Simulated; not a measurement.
# CH3 on Al(100), bridge start, 2x2 cell: work function, bands and core levels, part 5 of 5

Wanted: core-level shifts and unfolded surface bands for CH3 on Al(100), bridge start, 2x2 cell.

DFT, PBE, plane-wave PAW, default files, scalar-relativistic.

So far, work function, upper face (eV): step 2 (the clean face) 4.27; step 3 (relaxing the atoms) 4.26; step 4 (layer-resolved bands, DOS and potential) 4.27.

### 5. Core levels by total-energy differences

XPS shifts tell sites apart. Each chosen atom gets a core hole in a self-consistent pass of its own.

The input, input.yaml:

```yaml
crystal:
  lattice:
    - [5.713422792, 0.0, 0.0]
    - [0.0, 5.713422792, 0.0]
    - [0.0, 0.0, 24.99]
  atoms:
    - { symbol: H, position: [0.6608639876, 1.11077e-05, 0.7264989115] }
    - { symbol: H, position: [0.3898418505, 0.1563894988, 0.7240714831] }
    - { symbol: H, position: [0.3898643723, 0.8435946438, 0.7240716945] }
    - { symbol: C_h, position: [0.4828783554, -1.4236e-06, 0.7098426931] }
    - { symbol: Al, position: [-0.0035594471, -1.233e-06, 0.6206781199] }
    - { symbol: Al_h, position: [0.4975125071, -9.487e-07, 0.6290869877] }
    - { symbol: Al_h, position: [-0.0007031248, 0.4999987004, 0.6246908989] }
    - { symbol: Al, position: [0.5007785324, 0.4999986625, 0.6206896421] }
    - { symbol: Al, position: [0.2503889974, 0.2488698989, 0.5429446036] }
    - { symbol: Al, position: [0.7483759479, 0.2491815835, 0.5426126555] }
    - { symbol: Al, position: [0.2503891393, 0.7511284479, 0.5429446688] }
    - { symbol: Al, position: [0.7483755738, 0.750817001, 0.5426127686] }
    - { symbol: Al_h, position: [0.0, 0.0, 0.461784714] }
    - { symbol: Al, position: [0.5, 0.0, 0.461784714] }
    - { symbol: Al, position: [0.0, 0.5, 0.461784714] }
    - { symbol: Al, position: [0.5, 0.5, 0.461784714] }
    - { symbol: Al, position: [0.25, 0.25, 0.380952381] }
    - { symbol: Al, position: [0.75, 0.25, 0.380952381] }
    - { symbol: Al, position: [0.25, 0.75, 0.380952381] }
    - { symbol: Al, position: [0.75, 0.75, 0.380952381] }
    - { symbol: Al, position: [0.0, 0.0, 0.300120048] }
    - { symbol: Al, position: [0.5, 0.0, 0.300120048] }
    - { symbol: Al, position: [0.0, 0.5, 0.300120048] }
    - { symbol: Al, position: [0.5, 0.5, 0.300120048] }
kpoints:
  mp_grid: { grid: [8, 8, 1] }
scf:
  occupations: { method: fermi_dirac, width: 0.05 }
  n_extra_bands: 18
hamiltonian:
  xc: pbe
  pseudopotentials: { kind: paw }
output:
  forces: true
  write_potential: true
  volumetric_format: []
  core_levels:
    shells: { C_h: "1s", Al_h: "2p" }
    counted_from: fermi_level
    add_spin: false
efield:
  axis: 3
  dipole_correction: true
```

Launch:

```
$ dft run input.yaml --threads 4 --pin off --max-ram 12288MiB --backend cpu --events-out ev --progress --plain --runs-dir out
```

Numbers of over 12 decimals in the logs are rounded to 6 here.

What it wrote:

```text
[...]
Crystal: 24 atoms, lattice volume = 815.754 Å³
Basis set: ecut = 420 eV, 16055 PW (Γ), exchange–correlation on 80×80×360 points (8 copies of the dense FFT grid, shifted against one another)
Bands: 52, of which v1, the nominal top of the filled ones, is band 34 counted from 1 (33 counted from 0)
Symmetry: 1 space group operations
[...]
k-points: 34 of 64 (time reversal used)
[...]
SCF iter   1: F=—  HF=-11045.332966 eV  |F-HF|=—  |Δ(HF+E_count)|=         —  Δρ=1.77e-3  dr2=1.39e-1  ethr=1.77e-3  p=-0.007 e·Å  D=-1.50e-3 V/Å  ΔV_dip=0.04 eV  dr2_dipole=2.18e-2  V_vac-E_F(+/−)=4.19/4.15 eV  ⟨swp⟩=8.5  Hψ=10536  notcnv=0  defer=64
[...]
SCF iter   7: F=-11045.326729 eV  HF=-11045.326729 eV  |F-HF|=1.82e-8  |Δ(HF+E_count)|=   2.32e-7  Δρ=7.79e-7  dr2=1.18e-8  ethr=1.49e-10  p=0.008 e·Å  D=1.69e-3 V/Å  ΔV_dip=-0.04 eV  dr2_dipole=1.67e-9  V_vac-E_F(+/−)=4.27/4.31 eV  ⟨swp⟩=30.2  Hψ=17175  notcnv=0
SCF 1 converged in 7 iterations: F = -11045.326729 eV  dr2 = 1.18e-8
[...]
── core hole 1/4: 1s of C_h 3 ──
── 1s of C_h 3: 282.512 eV over the cell without the hole, in 11 iterations ──
── core hole 2/4: 2p of Al_h 5 ──
── 2p of Al_h 5: 72.893 eV over the cell without the hole, in 9 iterations ──
── core hole 3/4: 2p of Al_h 6 ──
── 2p of Al_h 6: 72.893 eV over the cell without the hole, in 9 iterations ──
── core hole 4/4: 2p of Al_h 12 ──
── 2p of Al_h 12: 72.911 eV over the cell without the hole, in 9 iterations ──
SCF converged after 7 iterations
Free energy (F): -11045.326729 eV
[...]
Internal energy: -11045.257058 eV  (E = F + TS)
E sigma→0 (E₀):  -11045.291894 eV
Entropy (-TS):   -0.069671 eV (-2.903 meV/atom)
Fermi energy:    0.892114 eV
Dipole field:    D = 0.001660 V/Å  (p = 0.007485 e·Å, saw-weighted, corrected)
Work function:   Φ+ = 4.2667 eV   Φ− = 4.3082 eV
[...]
--- Forces (eV/Å), atoms counted from 1 ---
  atom   1  H        0.00002723     0.00001091     0.00643002
  atom   2  H        0.00628199     0.00042936     0.00361580
  atom   3  H        0.00626763    -0.00042871     0.00360922
  atom   4  C_h     -0.01004030    -0.00000520    -0.00947731
  atom   5  Al       0.00883551     0.00000174     0.00534369
  atom   6  Al_h    -0.00560353     0.00000106     0.05945471
  atom   7  Al_h     0.00635760     0.00000196     0.05307669
  atom   8  Al      -0.00374268    -0.00000050     0.00456862
  atom   9  Al      -0.02354126     0.02271497     0.06284243
  atom  10  Al       0.02613382     0.02430161     0.06724289
  atom  11  Al      -0.02354692    -0.02271273     0.06284050
  atom  12  Al       0.02614109    -0.02430064     0.06723727
  atom  13  Al_h     0.01306969    -0.00000609    -0.03350639
  atom  14  Al      -0.01285533    -0.00000481     0.09148848
  atom  15  Al      -0.00111101    -0.00000084    -0.04266447
  atom  16  Al      -0.00533308    -0.00000164    -0.03427666
  atom  17  Al      -0.01733897     0.00799884     0.03585701
  atom  18  Al       0.01387069     0.02363280     0.03420965
  atom  19  Al      -0.01733750    -0.00799844     0.03585685
  atom  20  Al       0.01386936    -0.02363269     0.03420960
  atom  21  Al       0.00229711     0.00000038    -0.10812325
  atom  22  Al      -0.00372863    -0.00000114    -0.15273562
  atom  23  Al      -0.01102028    -0.00000060    -0.13884820
  atom  24  Al       0.01203800     0.00000009    -0.10824224
  max |Σ_I F_I| component: 9.78e-6 eV/Å
--- Band table (eV; the first three rows and the last of 34) ---
  k-point 0: bands = [... 30 lower, -0.3473, -0.3210, 0.3418, 0.5260, 0.5261, 0.7674, 0.8901, 1.4190, ... 14 higher]
  k-point 1: bands = [... 30 lower, 0.0299, 0.0913, 0.2566, 0.3289, 0.4908, 0.9985, 1.2913, 1.3538, ... 14 higher]
  k-point 2: bands = [... 30 lower, -0.4785, 0.0015, 0.9907, 1.1145, 1.2794, 1.4137, 1.4761, 1.4836, ... 14 higher]
  k-point 33: bands = [... 30 lower, 1.0108, 1.1367, 1.1530, 1.2380, 1.2381, 1.7166, 1.7943, 1.7949, ... 14 higher]
--- Core levels from the Fermi level (as output.core_levels.counted_from types it; a hole's nearest image at 5.7 Å) ---
  the holes have no spin, as output.core_levels.add_spin types it
  atom         alike  shell      binding/eV   shift/eV difference/eV images/eV   SCF
  C_h 3            1     1s         282.512     +0.000       282.512         –    11
  Al_h 5           1     2p          72.893     +0.000        72.893         –     9
  Al_h 6           1     2p          72.893     -0.000        72.893         –     9
  Al_h 12          1     2p          72.911     +0.017        72.911         –     9
  the dataset of C_h with a 1s hole: scattering error 0.003 eV (0.001 eV in the local channel); free atom: scalar-relativistic, large and small components
  the dataset of Al_h with a 2p hole: scattering error 0.001 eV (0.004 eV in the local channel); free atom: scalar-relativistic, large and small components
  the two lines of Al_h's 2p: 2p1/2 +0.276 eV and 2p3/2 -0.138 eV off its levels, 1 : 2 in strength
```

Wall time 5.1 min (4 threads of Arm Neoverse V1, shared host); peak memory 2.1 GiB; 20 min of CPU time.

Levels are total-energy differences with one electron taken from the core. The electron goes to the Fermi level, so the difference is a binding energy from E_F. The hole's nearest image is 5.7 Å away, and the holes carry no spin, so absolute levels are rough.

```csv
atom,region,shell,level (eV),shift (eV),"potential at nucleus, shift (V)",j lines (eV),doubts
C4,adsorbate,1s,282.51,-,+0.00,-,-
Al6,layer 1,2p,72.89,-0.02,-0.05,73.17 / 72.76,-
Al7,layer 1,2p,72.89,-0.02,+0.12,73.17 / 72.75,-
Al13,layer 3,2p,72.91,+0.00,+0.00,73.19 / 72.77,-
```

Levels of p, d and f shells are means over their two j lines, weighted by degeneracy; the splitting comes from the atom's own solve. Shifts count from the last listed atom of each element. A higher potential at the nucleus binds core electrons more tightly, so that column is a rough initial-state shift.

The Al 2p lines of the listed atoms alone (other atoms of the cell aren't counted), as Gaussians 0.3 eV wide, no depth weighting. The intensity by Al 2p level; read off at these points:

```csv
Al 2p level (eV),intensity (%)
72.20,0.00653
72.30,0.150
72.40,1.85
72.50,12.4
72.60,45.2
72.70,89.0
72.76,99.9
72.80,95.7
72.90,59.9
73.00,36.8
73.10,44.8
73.16,50.2
73.20,49.1
73.30,31.0
73.40,10.6
73.50,1.98
73.60,0.200
73.70,0.0109
73.80,3.2e-4
```

### 6. Without the dipole correction

Leaving out the dipole correction shows the spurious field between unlike faces.

input.yaml, as its differences from that of step 5:

```diff
@@ -9,6 +9,6 @@
     - { symbol: H, position: [0.3898643723, 0.8435946438, 0.7240716945] }
-    - { symbol: C_h, position: [0.4828783554, -1.4236e-06, 0.7098426931] }
+    - { symbol: C, position: [0.4828783554, -1.4236e-06, 0.7098426931] }
     - { symbol: Al, position: [-0.0035594471, -1.233e-06, 0.6206781199] }
-    - { symbol: Al_h, position: [0.4975125071, -9.487e-07, 0.6290869877] }
-    - { symbol: Al_h, position: [-0.0007031248, 0.4999987004, 0.6246908989] }
+    - { symbol: Al, position: [0.4975125071, -9.487e-07, 0.6290869877] }
+    - { symbol: Al, position: [-0.0007031248, 0.4999987004, 0.6246908989] }
     - { symbol: Al, position: [0.5007785324, 0.4999986625, 0.6206896421] }
@@ -18,3 +18,3 @@
     - { symbol: Al, position: [0.7483755738, 0.750817001, 0.5426127686] }
-    - { symbol: Al_h, position: [0.0, 0.0, 0.461784714] }
+    - { symbol: Al, position: [0.0, 0.0, 0.461784714] }
     - { symbol: Al, position: [0.5, 0.0, 0.461784714] }
@@ -34,3 +34,3 @@
   occupations: { method: fermi_dirac, width: 0.05 }
-  n_extra_bands: 18
+  n_extra_bands: 24
 hamiltonian:
@@ -42,8 +42,12 @@
   volumetric_format: []
-  core_levels:
-    shells: { C_h: "1s", Al_h: "2p" }
-    counted_from: fermi_level
-    add_spin: false
-efield:
-  axis: 3
-  dipole_correction: true
+  dos:
+    projected:
+      site_lists:
+        adsorbate: [0, 1, 2, 3]
+        layer_1: [4, 5, 6, 7]
+        layer_2: [8, 9, 10, 11]
+        layer_3: [12, 13, 14, 15]
+        other_layers: [16, 17, 18, 19, 20, 21, 22, 23]
+    de: 0.05
+    e_range: [-30, 12]
+    method: { smearing: { sigma: 0.15, scheme: gaussian } }
```

What it wrote:

```text
[...]
Crystal: 24 atoms, lattice volume = 815.754 Å³
Basis set: ecut = 420 eV, 16055 PW (Γ), exchange–correlation on 80×80×360 points (8 copies of the dense FFT grid, shifted against one another)
Bands: 58, of which v1, the nominal top of the filled ones, is band 34 counted from 1 (33 counted from 0)
Symmetry: 1 space group operations
[...]
k-points: 34 of 64 (time reversal used)
[...]
SCF iter   1: F=—  HF=-11045.332619 eV  |F-HF|=—  |Δ(HF+E_count)|=         —  Δρ=1.77e-3  dr2=1.12e-1  ethr=1.77e-3  ⟨swp⟩=7.8  Hψ=11306  notcnv=0  defer=232
[...]
SCF iter   7: F=-11045.326742 eV  HF=-11045.326742 eV  |F-HF|=1.54e-8  |Δ(HF+E_count)|=   2.05e-7  Δρ=7.45e-7  dr2=1.33e-8  ethr=1.49e-10  ⟨swp⟩=35.2  Hψ=20942  notcnv=0
SCF 1 converged in 7 iterations: F = -11045.326742 eV  dr2 = 1.33e-8
[...]
SCF converged after 7 iterations
Free energy (F): -11045.326742 eV
[...]
Internal energy: -11045.257071 eV  (E = F + TS)
E sigma→0 (E₀):  -11045.291906 eV
Entropy (-TS):   -0.069671 eV (-2.903 meV/atom)
Fermi energy:    0.890433 eV
[...]
--- Forces (eV/Å), atoms counted from 1 ---
  atom   1  H     -0.00012942     0.00001095     0.00647742
  atom   2  H      0.00635309     0.00030950     0.00368093
  atom   3  H      0.00633864    -0.00030888     0.00367438
  atom   4  C     -0.01001814    -0.00000505    -0.01007913
  atom   5  Al     0.00884904     0.00000170     0.00540608
  atom   6  Al    -0.00560796     0.00000109     0.05971902
  atom   7  Al     0.00634826     0.00000199     0.05310722
  atom   8  Al    -0.00374503    -0.00000052     0.00463122
  atom   9  Al    -0.02352031     0.02269009     0.06283127
  atom  10  Al     0.02610692     0.02427995     0.06723416
  atom  11  Al    -0.02352602    -0.02268787     0.06282925
  atom  12  Al     0.02611423    -0.02427898     0.06722847
  atom  13  Al     0.01307097    -0.00000623    -0.03348516
  atom  14  Al    -0.01285551    -0.00000492     0.09144144
  atom  15  Al    -0.00110975    -0.00000070    -0.04271931
  atom  16  Al    -0.00532989    -0.00000153    -0.03425488
  atom  17  Al    -0.01733609     0.00799627     0.03582556
  atom  18  Al     0.01386813     0.02362950     0.03417710
  atom  19  Al    -0.01733465    -0.00799587     0.03582544
  atom  20  Al     0.01386683    -0.02362939     0.03417709
  atom  21  Al     0.00229512     0.00000030    -0.10804732
  atom  22  Al    -0.00372743    -0.00000117    -0.15268461
  atom  23  Al    -0.01101900    -0.00000052    -0.13881872
  atom  24  Al     0.01203604     0.00000011    -0.10816651
  max |Σ_I F_I| component: 1.19e-5 eV/Å
--- Band table (eV; the first three rows and the last of 34) ---
  k-point 0: bands = [... 30 lower, -0.3490, -0.3225, 0.3401, 0.5243, 0.5244, 0.7657, 0.8884, 1.4172, ... 20 higher]
  k-point 1: bands = [... 30 lower, 0.0282, 0.0896, 0.2549, 0.3272, 0.4892, 0.9968, 1.2896, 1.3522, ... 20 higher]
  k-point 2: bands = [... 30 lower, -0.4802, -0.0000, 0.9890, 1.1128, 1.2777, 1.4120, 1.4744, 1.4819, ... 20 higher]
  k-point 33: bands = [... 30 lower, 1.0090, 1.1350, 1.1513, 1.2363, 1.2364, 1.7149, 1.7926, 1.7932, ... 20 higher]
```

Elapsed: 60 s, on 4 threads; peak memory 2.2 GiB.

Residual by cycle:

cycle, log10 residual and a bar from the least value:
```
        1       -1.0 ##############################
        2       -1.9 ##########################
        3       -2.8 ######################
        4       -4.4 ###############
        5       -5.5 ##########
        6       -6.7 #####
        7       -7.9
```

The run finished; it serves as a test, and its numbers are not taken as the result.

### 7. What came out

| Property | Result |
| --- | --- |
| work function | 4.27 eV (other face 4.31 eV) |
| change from the clean face | -0.01 eV |
| Al core shifts among the listed atoms, from the last listed one | -0.02 to +0.00 eV |

**Reading.** The Fermi level of CH3 on Al(100), bridge start, 2x2 cell lies 4.27 eV (other face 4.31 eV) below the vacuum, a change of -0.01 eV from the clean face. Only the strongest levels a point were stored, too few to count surface states. The group slid 1.3 Å sideways from its starting site. After relaxation C4 stands 2.15 Å above the top layer, bonded to 1 Al atom at 2.02 Å. The bare lower face differs from the lower face of the clean 1×1 slab by 0.02 eV, a measure of the error from mesh and slab. Core shifts: Al -0.02 to +0.00 eV. At 21.2 eV the valence spectrum has its highest listed peak within 10.8 eV at 5.5 eV (C 2p). At 1486.7 eV the valence spectrum has its highest listed peaks within 13 eV at 0.7 eV (Al 3s), 1.6 eV (Al 3s), 2.8 eV (Al 3s), 4.0 eV (Al 3s) and 12.5 eV (C 2s). The shell named is the one with most of the intensity, cross sections included, not always the one with most states there. In the main run, from 1486.7 eV towards hard X-rays the Al 3s share grows by 13 points, as its cross section falls more slowly with photon energy than those of the shells it gains on. The slab's own atoms span 8.2 Å, so bulk bands appear as a few quantum-well levels, and states of the two faces can mix.

[Logs are printed without paths, hosts, clocks, repeated set-up lines and the standing remarks that a program may print on its own settings, such as how far it seeks lower states.]

[Hosts, paths, dates, database ids (printed as entryN), source tags and the programs' standing remarks are cut or masked in the printed files.]

[Maps of the electrostatic potential energy from the program leave out the sawtooth potential of an applied field or a dipole correction, so their vacuum need not be flat; work functions include it.]
